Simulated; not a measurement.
# 1T-PbBrI bilayer, like faces together: dipole of the cell against applied field, fitted and tested on a withheld row

System: 1T-PbBrI bilayer, like faces together, 2 I, 2 Pb and 2 Br in the cell. Cell as run: a = 4.485, b = 4.485, c = 27.986 Å, angles 90.0, 90.0, 120.0°, 6 atoms. From the study “1T-PbBrI bilayer (like faces together) in a perpendicular field”.

Method: plane-wave DFT, PBE-D4, built-in PAW (set soft_1); response to a field along the normal, atoms held; PAW set soft_1. The program's warnings: xc potential rough in thin density. Semilocal functionals give gaps that are too small, and excitons are not included. Spin-orbit coupling is left out, which matters for the bands of elements this heavy.

The table, with one value held back:

```tsv
applied field (V/Å)	dipole of the cell (e·Å)
-0.3	-0.3041
-0.1	-0.1042
0	?
0.1	0.0954
0.5	0.4954
```

**Question.** Choose a law, fit it, and give the withheld dipole of the cell (applied field = 0 V/Å).

**Law.** In a weak field the induced dipole is proportional to the field, so the points should lie on a straight line whose intercept is the permanent dipole. In symbols, p = c0 + c1 F, with dipole of the cell in e·Å.

**Fit.** Least squares on 4 rows: the means are 0.05 for F and 0.045625 for the value; the sums about the means are Sxx = 0.35 and Sxy = 0.349765. So c1 = Sxy/Sxx = 0.999329 and c0 = 0.045625 − c1 × 0.05 = -0.0043414.

```tsv
applied field (V/Å)	computed	fit	computed − fit
-0.3	-0.3041	-0.30414	0.00004
-0.1	-0.1042	-0.10427	0.00007
0.1	0.0954	0.09559	-0.00019
0.5	0.4954	0.49532	0.00008
```

The slope, 0.999 e Å²/V, is the response of the cell; times 14.40 eV Å it is a polarisability volume α of 14.4 Å³. Over the cell's area of 17.42 Å², 4πα/A = 10.4 Å, which in a slab model is d (1 − 1/ε).

**Prediction.** At applied field = 0 V/Å the law predicts -0.00434 e·Å. The computed value is -0.0044 e·Å, within one unit of its last digit of the prediction. The row lies between fitted rows, so this is an interpolation. The miss is of the size of the rounding of the printed values.

Measured cost of this study's runs, whether or not they are used above (PBE-D4, PbIBr, 6 atoms, k-mesh 12×12×1, cutoff 420 eV), all on 4 threads of Arm Neoverse V1, shared host:

| run | runs | wall time |
| --- | --- | --- |
| SCF, bands and DOS | 2 | 36 to 37 s each |
| SCF and bands | 3 | 29 to 31 s each |

[Logs are printed without paths, hosts, clocks, repeated set-up lines and the standing remarks that a program may print on its own settings, such as how far it seeks lower states.]

[Hosts, paths, dates, database ids (printed as entryN), source tags and the programs' standing remarks are cut or masked in the printed files.]

[Maps of the electrostatic potential energy from the program leave out the sawtooth potential of an applied field or a dipole correction, so their vacuum need not be flat; planar profiles and work functions include it.]
